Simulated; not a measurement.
## BiBr3 (model cell, started as ReO3 type), mode at Γ of 14.1i cm⁻¹, pattern of space group no. 155: energy from the parent against largest atomic shift, fitted and tested on a withheld row

System: BiBr3 (model cell, started as ReO3 type), mode at Γ of 14.1i cm⁻¹, pattern of space group no. 155, 1 Bi and 3 Br in the cell. Cell as run: a = 5.651, b = 5.651, c = 5.651 Å, angles 90.0, 90.0, 90.0°, 4 atoms. From the study “BiBr3 (model cell, started as ReO3 type): a soft mode frozen in”.

Method: DFT PBEsol, scalar-relativistic, plane waves, PAW. Settings shared by all rows: cutoff 420 eV, 6×6×6 k-mesh. How so shallow a well moves with the k mesh was not tested. Of the 6 patterns followed to their end from this parent, this one ends 11.7 meV/atom above the lowest, R3m. Another end point lies within 1 meV/atom; how such a difference moves with mesh and cutoff was not tested. Each path keeps the symmetry of its pattern, so a lower phase may lie along a pattern not tried. Spin-orbit coupling is left out, which can matter for the heavy elements here. The starting cell was built on a prototype and not taken from a measurement, so the phase need not exist.

Computed values, one withheld:

```
largest atomic shift (Å)  energy from the parent (meV/atom)
                       0                              0.000
                    0.04                             -0.034
                    0.08                             -0.125
                    0.14                             -0.292
                    0.22                                  ?
                    0.32                              0.998
                    0.45                              6.747
```

**Question.** Fit the rows given and predict the energy from the parent at largest atomic shift = 0.22 Å.

**Law.** Measured from the parent, where it is zero, the energy is expanded in even powers of the amplitude, as for a mode whose two signs are alike. In symbols, E = c2 u² + c4 u⁴ + c6 u⁶, with energy from the parent in meV/atom.

**Fit.** Least squares on 5 rows gives c2 = -21.4598, c4 = 339.773 and c6 = -342.04.

```
largest atomic shift (Å)  computed      fit  computed − fit
                    0.04    -0.034  -0.0335         -0.0005
                    0.08    -0.125  -0.1235         -0.0015
                    0.14    -0.292  -0.2927          0.0007
                    0.32     0.998   0.9980          0.0000
                    0.45     6.747   6.7470          0.0000
```

The quadratic term is negative, so the parent is unstable along this mode; the fit's minimum lies at u = 0.182 Å, 0.35 meV/atom down.

**Prediction.** At largest atomic shift = 0.22 Å the law predicts -0.2815 meV/atom. The computed value is -0.269 meV/atom, 0.0125 above the prediction. The row lies between fitted rows, so this is an interpolation. The miss is 16 times the rms residual of the fit, 0.0008.

Measured cost of this study's runs, whether or not they are used above (BiBr3, 4 atoms, cutoff 420 eV), all on 4 threads of Arm Neoverse N1, shared host:

| run | level | k-mesh | q-mesh | runs | wall time |
| --- | --- | --- | --- | --- | --- |
| SCF | PBEsol | 4×4×4 | – | 1 | 3.6 s |
| cell relaxation | PBEsol | 4×4×4 | – | 1 | 14 s |
| cell relaxation | PBEsol | 6×6×6 | – | 6 | 16 s to 1.9 min each |
| DFPT phonons and Raman tensors | PBEsol | 6×6×6 | 1×1×1 | 1 | 7.8 min |
| SCF | PBEsol | 6×6×6 | – | 31 | 2.7 to 12 s each |
| DFPT phonons and Raman tensors | PBEsol | 6×6×6 | – | 2 | 17 min each |
| SCF | PBEsol, spin-orbit | 6×6×6 | – | 1 | 39 s |

[Logs are printed without paths, hosts, clocks, repeated set-up lines and the standing remarks that a program may print on its own settings, such as how far it seeks lower states.]

[Hosts, paths, dates, database ids (printed as entryN), source tags and the programs' standing remarks are cut or masked in the printed files.]
